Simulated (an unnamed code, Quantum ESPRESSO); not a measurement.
# Rh(100), 5 layers, one monolayer of S on top sites: vacuum level and surface dipole, part 5 of 6

How much energy does it take to lift an electron out of Rh(100), 5 layers, one monolayer of S on top sites, and how far do the settings matter?

Quantum ESPRESSO 7.5; plane-wave DFT, PBE, GBRV ultrasoft pseudopotentials; geometry and cross-check by the unnamed code with PAW datasets.

So far. Step 8 (Self-consistent run: open boundaries by the effective …): The upper level is 5.114 eV against 5.113 eV from the periodic run. Step 9 (Self-consistent run: PBEsol, GBRV ultrasoft): The upper face goes from 5.114 eV (PBE, GBRV) to 5.171 eV, a change of +0.057 eV.

**10. Self-consistent run: Wu-Cohen, GBRV ultrasoft**

Level of this step: plane-wave DFT, Wu-Cohen, GBRV ultrasoft pseudopotentials made under PBE (Quantum ESPRESSO 7.5). input_dft overrides the functional of the files.

gbrv-wc.in

```
&control
  prefix = 'gbrv-wc'
  outdir = './out'
  pseudo_dir = './pseudo'
  calculation = 'scf'
  tprnfor = .true.
/
&system
  ibrav = 0
  nat = 6
  ntyp = 2
  ecutwfc = 40
  ecutrho = 200
  input_dft = 'wc'
  occupations = 'smearing'
  smearing = 'mv'
  degauss = 0.02
  assume_isolated = 'esm'
  esm_bc = 'bc1'
/
&electrons
  conv_thr = 1e-07
  mixing_beta = 0.4
  electron_maxstep = 120
  mixing_mode = 'local-TF'
/
ATOMIC_SPECIES
  Rh  102.9055  rh_pbe_v1.4.uspp.F.UPF
  S   32.0600  s_pbe_v1.4.uspp.F.UPF
CELL_PARAMETERS angstrom
  2.68700576850000 0.00000000000000 0.00000000000000
  0.00000000000000 2.68700576850000 0.00000000000000
  0.00000000000000 0.00000000000000 26.60000000000000
ATOMIC_POSITIONS crystal
  Rh  0.000000000000 0.000000000000 -0.185982623523
  Rh  0.500000000000 0.500000000000 -0.114554052123
  Rh  0.000000000000 0.000000000000 -0.043125480723
  Rh  0.500000000000 0.500000000000 0.029824645606
  Rh  0.000000000000 0.000000000000 0.102786210192
  S   0.000000000000 0.000000000000 0.185982623523
K_POINTS automatic
  10 10 1 0 0 0
```

Command:

```bash
$ OMP_NUM_THREADS=1 mpirun -n 4 pw.x -nk 4 -in gbrv-wc.in > gbrv-wc.out
```

The program printed:

```text
[banner, memory and clock lines left out]
Program PWSCF v.7.5 starts
[citation notice left out]

[...]
Message from routine setup:
[...]
bravais-lattice index     =            0
     lattice parameter (alat)  =       5.0777  a.u.
     unit-cell volume          =    1296.0311 (a.u.)^3
     number of atoms/cell      =            6
     number of atomic types    =            2
     number of electrons       =        81.00
     number of Kohn-Sham states=           49
     kinetic-energy cutoff     =      40.0000  Ry
     charge density cutoff     =     200.0000  Ry
     scf convergence threshold =      1.0E-07
     mixing beta               =       0.4000
     number of iterations used =            8  local-TF  mixing
     Exchange-correlation= WC
                           (   1   4  11   4   0   0   0)

     Effective Screening Medium Method
     Boundary Conditions: Vacuum-Slab-Vacuum
     total charge in unit cell        =   0.0000
     grid points for fit at edges     =        4

[...]
PseudoPot. # 1 for Rh read from file:
     ./pseudo/rh_pbe_v1.4.uspp.F.UPF
     Pseudo is Ultrasoft + core correction, Zval = 15.0
     Generated by new atomic code, or converted to UPF format
     Using radial grid of  969 points,  7 beta functions with:
                l(1) =   0
                l(2) =   0
                l(3) =   1
                l(4) =   1
                l(5) =   2
                l(6) =   2
                l(7) =   2
     Q(r) pseudized with  8 coefficients,  rinner =    1.200   1.200   1.200
                                                       1.200   1.200

     PseudoPot. # 2 for S  read from file:
     ./pseudo/s_pbe_v1.4.uspp.F.UPF
     Pseudo is Ultrasoft + core correction, Zval =  6.0
     Generated by new atomic code, or converted to UPF format
     Using radial grid of  907 points,  6 beta functions with:
                l(1) =   0
                l(2) =   0
                l(3) =   1
                l(4) =   1
                l(5) =   2
                l(6) =   2
     Q(r) pseudized with  8 coefficients,  rinner =    1.300   1.300   1.300
                                                       1.300   1.300

     atomic species   valence    mass     pseudopotential
     Rh               15.00   102.90550     Rh( 1.00)
     S                 6.00    32.06000     S ( 1.00)

      8 Sym. Ops. (no inversion) found

[...]
number of k points=    21  Marzari-Vanderbilt smearing, width (Ry)=  0.0200
[...]
Dense  grid:    62047 G-vectors     FFT dimensions: (  24,  24, 240)

     Smooth grid:    44311 G-vectors     FFT dimensions: (  24,  24, 216)

     Initial potential from superposition of free atoms

     starting charge      78.4995, renormalised to      81.0000

     negative rho (up, down):  2.822E-01 0.000E+00
     Starting wfcs are   64 randomized atomic wfcs

     Self-consistent Calculation

     iteration #  1     ecut=    40.00 Ry     beta= 0.40
     Davidson diagonalization with overlap
     c_bands:  3 eigenvalues not converged
     c_bands:  3 eigenvalues not converged
     c_bands:  3 eigenvalues not converged
     c_bands:  5 eigenvalues not converged
     c_bands:  4 eigenvalues not converged
     c_bands:  3 eigenvalues not converged
     ethr =  1.00E-02,  avg # of iterations = 14.3

     negative rho (up, down):  3.423E-01 0.000E+00

     total energy              =    -873.36515043 Ry
     estimated scf accuracy    <     589.76480255 Ry

     iteration #  2     ecut=    40.00 Ry     beta= 0.40
[...]
negative rho (up, down):  3.702E-01 0.000E+00

[...]
total energy              =    -875.79004632 Ry
     estimated scf accuracy    <     102.69654990 Ry

     iteration #  3     ecut=    40.00 Ry     beta= 0.40
[...]
negative rho (up, down):  3.538E-01 0.000E+00

[...]
total energy              =    -875.66108852 Ry
     estimated scf accuracy    <      44.97684663 Ry

     iteration #  4     ecut=    40.00 Ry     beta= 0.40
[...]
negative rho (up, down):  3.215E-01 0.000E+00

[...]
total energy              =    -878.21588567 Ry
     estimated scf accuracy    <       6.80001568 Ry

     iteration #  5     ecut=    40.00 Ry     beta= 0.40
[...]
negative rho (up, down):  3.207E-01 0.000E+00

[...]
total energy              =    -878.75553044 Ry
     estimated scf accuracy    <       4.37096227 Ry

     iteration #  6     ecut=    40.00 Ry     beta= 0.40
[...]
c_bands:  4 eigenvalues not converged
[...]
negative rho (up, down):  3.083E-01 0.000E+00

[...]
total energy              =    -879.32021922 Ry
     estimated scf accuracy    <      46.69905685 Ry

[...]
iteration # 50     ecut=    40.00 Ry     beta= 0.40
[...]
negative rho (up, down):  2.911E-01 0.000E+00

[...]
total energy              =    -879.45717592 Ry
     estimated scf accuracy    <       0.00000129 Ry

     iteration # 51     ecut=    40.00 Ry     beta= 0.40
[...]
negative rho (up, down):  2.912E-01 0.000E+00

[...]
total energy              =    -879.45716836 Ry
     estimated scf accuracy    <       0.00000011 Ry

     iteration # 52     ecut=    40.00 Ry     beta= 0.40
[...]
negative rho (up, down):  2.912E-01 0.000E+00

[...]
total energy              =    -879.45714777 Ry
     estimated scf accuracy    <       0.00000021 Ry

     iteration # 53     ecut=    40.00 Ry     beta= 0.40
[...]
negative rho (up, down):  2.912E-01 0.000E+00

[...]
End of self-consistent calculation

          k = 0.0000 0.0000 0.0000 (  5501 PWs)   bands (ev):

   -52.0939 -51.9356 -51.7443 -51.7186 -51.7186 -51.6021 -51.6021 -51.5268
   -51.5086 -51.5086 -51.2781 -51.2781 -51.0930 -51.0702 -51.0702 -20.1133
   -12.7114 -11.6768 -11.2149 -10.8495 -10.5371 -10.4290 -10.2567 -10.0784
    -9.5224  -8.8103  -8.3885  -7.9344  -7.9344  -7.2818  -7.2818  -6.8613
    -6.5697  -6.3496  -6.3496  -6.3157  -5.9441  -5.5552  -5.3114  -5.3114
    -5.1128  -4.9153  -4.7158  -4.5560  -4.4694  -4.4694  -2.9966  -2.9046
    -2.9046

          k = 0.0000 0.1000 0.0000 (  5505 PWs)   bands (ev):

   -52.0816 -51.9389 -51.7900 -51.7207 -51.7112 -51.6389 -51.5990 -51.5500
   -51.5162 -51.5075 -51.3121 -51.2762 -51.1074 -51.0885 -51.0678 -19.9643
   -12.4606 -11.4761 -11.0437 -10.6681 -10.3698 -10.2818 -10.1059  -9.9202
    -9.3798  -8.7250  -8.2706  -8.0167  -7.8717  -7.5720  -7.3102  -7.2431
    -6.6973  -6.5469  -6.3306  -6.2230  -6.0157  -5.7114  -5.6809  -5.4894
    -5.2904  -5.0154  -4.8934  -4.6992  -4.3798  -4.1358  -3.7039  -2.8200
    -2.0162

[...]
the Fermi energy is    -5.1820 ev

!    total energy              =    -879.45712969 Ry
     estimated scf accuracy    <       0.00000008 Ry
     smearing contrib. (-TS)   =       0.00000459 Ry
     internal energy E=F+TS    =    -879.45713428 Ry

     The total energy is F=E-TS. E is the sum of the following terms:
     one-electron contribution =   21323.06798604 Ry
     hartree contribution      =  -10665.61545264 Ry
     xc contribution           =    -157.29680474 Ry
     ewald contribution        =  -11379.61286294 Ry

     convergence has been achieved in  53 iterations

     negative rho (up, down):  2.912E-01 0.000E+00

     Forces acting on atoms (cartesian axes, Ry/au):

     atom    1 type  1   force =     0.00000000    0.00000000    0.02695686
     atom    2 type  1   force =     0.00000000    0.00000000   -0.02194102
     atom    3 type  1   force =     0.00000000    0.00000000    0.00912612
     atom    4 type  1   force =     0.00000000    0.00000000    0.00222579
     atom    5 type  1   force =     0.00000000    0.00000000   -0.00675245
     atom    6 type  2   force =     0.00000000    0.00000000   -0.00942212

     Total force =     0.037825     Total SCF correction =     0.002593

[...]
```

Hardware: 4 MPI ranks of Arm Neoverse V2, shared host.

Numbers from this step:

| Quantity | Value |
| --- | --- |
| free energy | -11965.6238 eV |
| Fermi energy | -5.182 eV |
| vacuum line at the upper end of the cell, over the Fermi level | 5.160 eV |

Electrostatic potential energy of an electron; zero at the Fermi level. Table of potential energy, planar mean by z:

z (Å), potential energy, planar mean (eV) and a bar from the least value:
```
    -13.0        5.2 ##############################
    -12.5        5.2 ##############################
    -12.0        5.2 ##############################
    -11.5        5.2 ##############################
    -11.0        5.2 ##############################
    -10.5        5.2 ##############################
    -10.0        5.2 ##############################
     -9.5        5.2 ##############################
     -9.0        5.2 ##############################
     -8.5        5.2 ##############################
     -8.0        5.2 ##############################
     -7.5        5.1 ##############################
     -7.0        5.0 ##############################
     -6.5        4.3 #############################
     -6.0        1.8 #########################
     -5.5       -7.4 #############
     -5.0      -15.4 ##
     -4.5      -10.3 #########
     -4.0       -2.9 ###################
     -3.5      -10.5 #########
     -3.0      -15.8 ##
     -2.5       -8.6 ###########
     -2.0       -3.6 ##################
     -1.5      -12.4 ######
     -1.0      -15.2 ###
     -0.5       -6.6 ##############
      0.0       -3.9 ##################
      0.5      -13.3 #####
      1.0      -14.6 ###
      1.5       -5.4 ################
      2.0       -4.7 #################
      2.5      -13.9 ####
      3.0      -13.3 #####
      3.5       -3.0 ###################
      4.0        1.0 ########################
      4.5       -8.8 ###########
      5.0      -17.1 
      5.5       -5.0 ################
      6.0        3.1 ###########################
      6.5        4.8 #############################
      7.0        5.1 ##############################
      7.5        5.1 ##############################
      8.0        5.2 ##############################
      8.5        5.2 ##############################
      9.0        5.2 ##############################
      9.5        5.2 ##############################
     10.0        5.2 ##############################
     10.5        5.2 ##############################
     11.0        5.2 ##############################
     11.5        5.2 ##############################
     12.0        5.2 ##############################
     12.5        5.2 ##############################
     13.0        5.2 ##############################
```

The upper face goes from 5.114 eV (PBE, GBRV) to 5.160 eV, a change of +0.047 eV.

**11. SCF with pw.x: PW91, GBRV ultrasoft**

Level of this step: plane-wave DFT, PW91, GBRV ultrasoft pseudopotentials made under PBE (Quantum ESPRESSO 7.5). input_dft overrides the functional of the files.

gbrv-pw91.in, as its differences from the input of step 10:

```diff
@@ -1,3 +1,3 @@
 &control
-  prefix = 'gbrv-wc'
+  prefix = 'gbrv-pw91'
   outdir = './out'
@@ -13,3 +13,3 @@
   ecutrho = 200
-  input_dft = 'wc'
+  input_dft = 'pw91'
   occupations = 'smearing'
```

Command:

```bash
$ OMP_NUM_THREADS=1 mpirun -n 4 pw.x -nk 4 -in gbrv-pw91.in > gbrv-pw91.out
```

The program printed:

```text
[banner, memory and clock lines left out]
Program PWSCF v.7.5 starts
[citation notice left out]

[...]
Message from routine setup:
[...]
bravais-lattice index     =            0
     lattice parameter (alat)  =       5.0777  a.u.
     unit-cell volume          =    1296.0311 (a.u.)^3
     number of atoms/cell      =            6
     number of atomic types    =            2
     number of electrons       =        81.00
     number of Kohn-Sham states=           49
     kinetic-energy cutoff     =      40.0000  Ry
     charge density cutoff     =     200.0000  Ry
     scf convergence threshold =      1.0E-07
     mixing beta               =       0.4000
     number of iterations used =            8  local-TF  mixing
     Exchange-correlation= PW91
                           (   1   4   2   2   0   0   0)

     Effective Screening Medium Method
     Boundary Conditions: Vacuum-Slab-Vacuum
     total charge in unit cell        =   0.0000
     grid points for fit at edges     =        4

[...]
PseudoPot. # 1 for Rh read from file:
     ./pseudo/rh_pbe_v1.4.uspp.F.UPF
     Pseudo is Ultrasoft + core correction, Zval = 15.0
     Generated by new atomic code, or converted to UPF format
     Using radial grid of  969 points,  7 beta functions with:
                l(1) =   0
                l(2) =   0
                l(3) =   1
                l(4) =   1
                l(5) =   2
                l(6) =   2
                l(7) =   2
     Q(r) pseudized with  8 coefficients,  rinner =    1.200   1.200   1.200
                                                       1.200   1.200

     PseudoPot. # 2 for S  read from file:
     ./pseudo/s_pbe_v1.4.uspp.F.UPF
     Pseudo is Ultrasoft + core correction, Zval =  6.0
     Generated by new atomic code, or converted to UPF format
     Using radial grid of  907 points,  6 beta functions with:
                l(1) =   0
                l(2) =   0
                l(3) =   1
                l(4) =   1
                l(5) =   2
                l(6) =   2
     Q(r) pseudized with  8 coefficients,  rinner =    1.300   1.300   1.300
                                                       1.300   1.300

     atomic species   valence    mass     pseudopotential
     Rh               15.00   102.90550     Rh( 1.00)
     S                 6.00    32.06000     S ( 1.00)

      8 Sym. Ops. (no inversion) found

[...]
number of k points=    21  Marzari-Vanderbilt smearing, width (Ry)=  0.0200
[...]
Dense  grid:    62047 G-vectors     FFT dimensions: (  24,  24, 240)

     Smooth grid:    44311 G-vectors     FFT dimensions: (  24,  24, 216)

     Initial potential from superposition of free atoms

     starting charge      78.4995, renormalised to      81.0000

     negative rho (up, down):  2.822E-01 0.000E+00
     Starting wfcs are   64 randomized atomic wfcs

     Self-consistent Calculation

     iteration #  1     ecut=    40.00 Ry     beta= 0.40
     Davidson diagonalization with overlap
     c_bands:  1 eigenvalues not converged
     c_bands:  2 eigenvalues not converged
     c_bands:  2 eigenvalues not converged
     c_bands:  4 eigenvalues not converged
     ethr =  1.00E-02,  avg # of iterations = 14.4

     negative rho (up, down):  3.482E-01 0.000E+00

     total energy              =    -872.14627346 Ry
     estimated scf accuracy    <     599.51373540 Ry

     iteration #  2     ecut=    40.00 Ry     beta= 0.40
[...]
negative rho (up, down):  3.449E-01 0.000E+00

[...]
total energy              =    -877.56394990 Ry
     estimated scf accuracy    <      78.04605598 Ry

     iteration #  3     ecut=    40.00 Ry     beta= 0.40
[...]
negative rho (up, down):  3.773E-01 0.000E+00

[...]
total energy              =    -871.95661721 Ry
     estimated scf accuracy    <      53.83392691 Ry

     iteration #  4     ecut=    40.00 Ry     beta= 0.40
[...]
c_bands:  4 eigenvalues not converged
     c_bands:  4 eigenvalues not converged
[...]
negative rho (up, down):  3.200E-01 0.000E+00

[...]
total energy              =    -877.94697032 Ry
     estimated scf accuracy    <     723.32606044 Ry

     iteration #  5     ecut=    40.00 Ry     beta= 0.40
[...]
negative rho (up, down):  3.184E-01 0.000E+00

[...]
total energy              =    -882.29360530 Ry
     estimated scf accuracy    <      66.16019215 Ry

     iteration #  6     ecut=    40.00 Ry     beta= 0.40
[...]
negative rho (up, down):  3.289E-01 0.000E+00

[...]
total energy              =    -883.92647778 Ry
     estimated scf accuracy    <      58.46792583 Ry

[...]
iteration # 62     ecut=    40.00 Ry     beta= 0.40
[...]
negative rho (up, down):  2.907E-01 0.000E+00

[...]
total energy              =    -880.62756058 Ry
     estimated scf accuracy    <       0.00000110 Ry

     iteration # 63     ecut=    40.00 Ry     beta= 0.40
[...]
negative rho (up, down):  2.907E-01 0.000E+00

[...]
total energy              =    -880.62754341 Ry
     estimated scf accuracy    <       0.00000060 Ry

     iteration # 64     ecut=    40.00 Ry     beta= 0.40
[...]
negative rho (up, down):  2.907E-01 0.000E+00

[...]
total energy              =    -880.62752195 Ry
     estimated scf accuracy    <       0.00000013 Ry

     iteration # 65     ecut=    40.00 Ry     beta= 0.40
[...]
negative rho (up, down):  2.907E-01 0.000E+00

[...]
End of self-consistent calculation

          k = 0.0000 0.0000 0.0000 (  5501 PWs)   bands (ev):

   -52.1005 -51.9451 -51.7550 -51.7285 -51.7285 -51.6120 -51.6120 -51.5372
   -51.5181 -51.5181 -51.2934 -51.2934 -51.1015 -51.0811 -51.0811 -20.0719
   -12.5808 -11.5595 -11.1341 -10.7795 -10.4457 -10.3411 -10.1911 -10.0115
    -9.4625  -8.7560  -8.3370  -7.8849  -7.8849  -7.2390  -7.2390  -6.8175
    -6.5124  -6.3129  -6.3129  -6.2761  -5.9179  -5.5308  -5.2797  -5.2797
    -5.0931  -4.8379  -4.6982  -4.5377  -4.4418  -4.4418  -2.9284  -2.8991
    -2.8991

          k = 0.0000 0.1000 0.0000 (  5505 PWs)   bands (ev):

   -52.0883 -51.9481 -51.8003 -51.7301 -51.7211 -51.6492 -51.6089 -51.5593
   -51.5265 -51.5169 -51.3271 -51.2916 -51.1178 -51.0971 -51.0787 -19.9237
   -12.3307 -11.3611 -10.9641 -10.5979 -10.2818 -10.1999 -10.0369  -9.8502
    -9.3176  -8.6693  -8.2193  -7.9668  -7.8225  -7.5260  -7.2674  -7.1894
    -6.6507  -6.5103  -6.2989  -6.1727  -5.9873  -5.6825  -5.6308  -5.4640
    -5.2469  -4.9916  -4.8722  -4.6785  -4.3552  -4.0979  -3.6698  -2.8154
    -1.9741

[...]
the Fermi energy is    -5.1499 ev

!    total energy              =    -880.62751723 Ry
     estimated scf accuracy    <       0.00000006 Ry
     smearing contrib. (-TS)   =      -0.00010308 Ry
     internal energy E=F+TS    =    -880.62741415 Ry

     The total energy is F=E-TS. E is the sum of the following terms:
     one-electron contribution =   21322.72565600 Ry
     hartree contribution      =  -10665.09095463 Ry
     xc contribution           =    -158.64925257 Ry
     ewald contribution        =  -11379.61286294 Ry

     convergence has been achieved in  65 iterations

     negative rho (up, down):  2.907E-01 0.000E+00

     Forces acting on atoms (cartesian axes, Ry/au):

     atom    1 type  1   force =     0.00000000    0.00000000    0.01076271
     atom    2 type  1   force =     0.00000000    0.00000000   -0.02167611
     atom    3 type  1   force =     0.00000000    0.00000000    0.00954325
     atom    4 type  1   force =     0.00000000    0.00000000    0.00163491
     atom    5 type  1   force =     0.00000000    0.00000000   -0.00216901
     atom    6 type  2   force =     0.00000000    0.00000000    0.00224414

     Total force =     0.026252     Total SCF correction =     0.002293

[...]
```

This step gave:

- free energy: -11981.5478 eV
- Fermi energy: -5.150 eV
- vacuum line at the lower end of the cell, over the Fermi level: 5.146 eV
- vacuum line at the upper end of the cell, over the Fermi level: 5.154 eV

The potential energy, planar mean oscillates, so the rows of the table below give means over windows of 1.94 Å about each position, cut where the curve ends. Its maxima inside the range that stand out by 2 % of the span (Å: eV): -4.0: -2.99, -2.1: -3.28, -0.2: -2.80, 1.8: -2.78, 3.9: 1.15. Its minima: -5.0: -15.5, -3.0: -15.8, -1.1: -15.9, 0.8: -15.9, 2.8: -15.7, 5.0: -17.2.

Electrostatic potential energy of an electron; zero at the Fermi level. Table of potential energy, planar mean by z; means over each step:

```
 z (Å)  potential energy, planar mean (eV)
-12.33                                5.15
-10.39                                5.15
 -8.45                                5.13
 -6.51                                2.83
 -4.57                               -9.48
 -2.63                               -9.87
 -0.69                               -9.64
  1.25                               -9.58
  3.19                               -7.70
  5.13                               -7.39
  7.07                                4.91
  9.01                                5.15
 10.95                                5.15
 12.89                                5.15
```

The upper face goes from 5.114 eV (PBE, GBRV) to 5.154 eV, a change of +0.040 eV.

[end of part 5 of 6]

[Logs are printed without paths, hosts, clocks, repeated set-up lines and the standing remarks that a program may print on its own settings, such as how far it seeks lower states.]

[Hosts, paths, dates, database ids (printed as entryN), source tags and the programs' standing remarks are cut or masked in the printed files.]

[Maps of the electrostatic potential energy from the unnamed code leave out the sawtooth potential of an applied field or a dipole correction, so their vacuum need not be flat; planar profiles and work functions include it.]
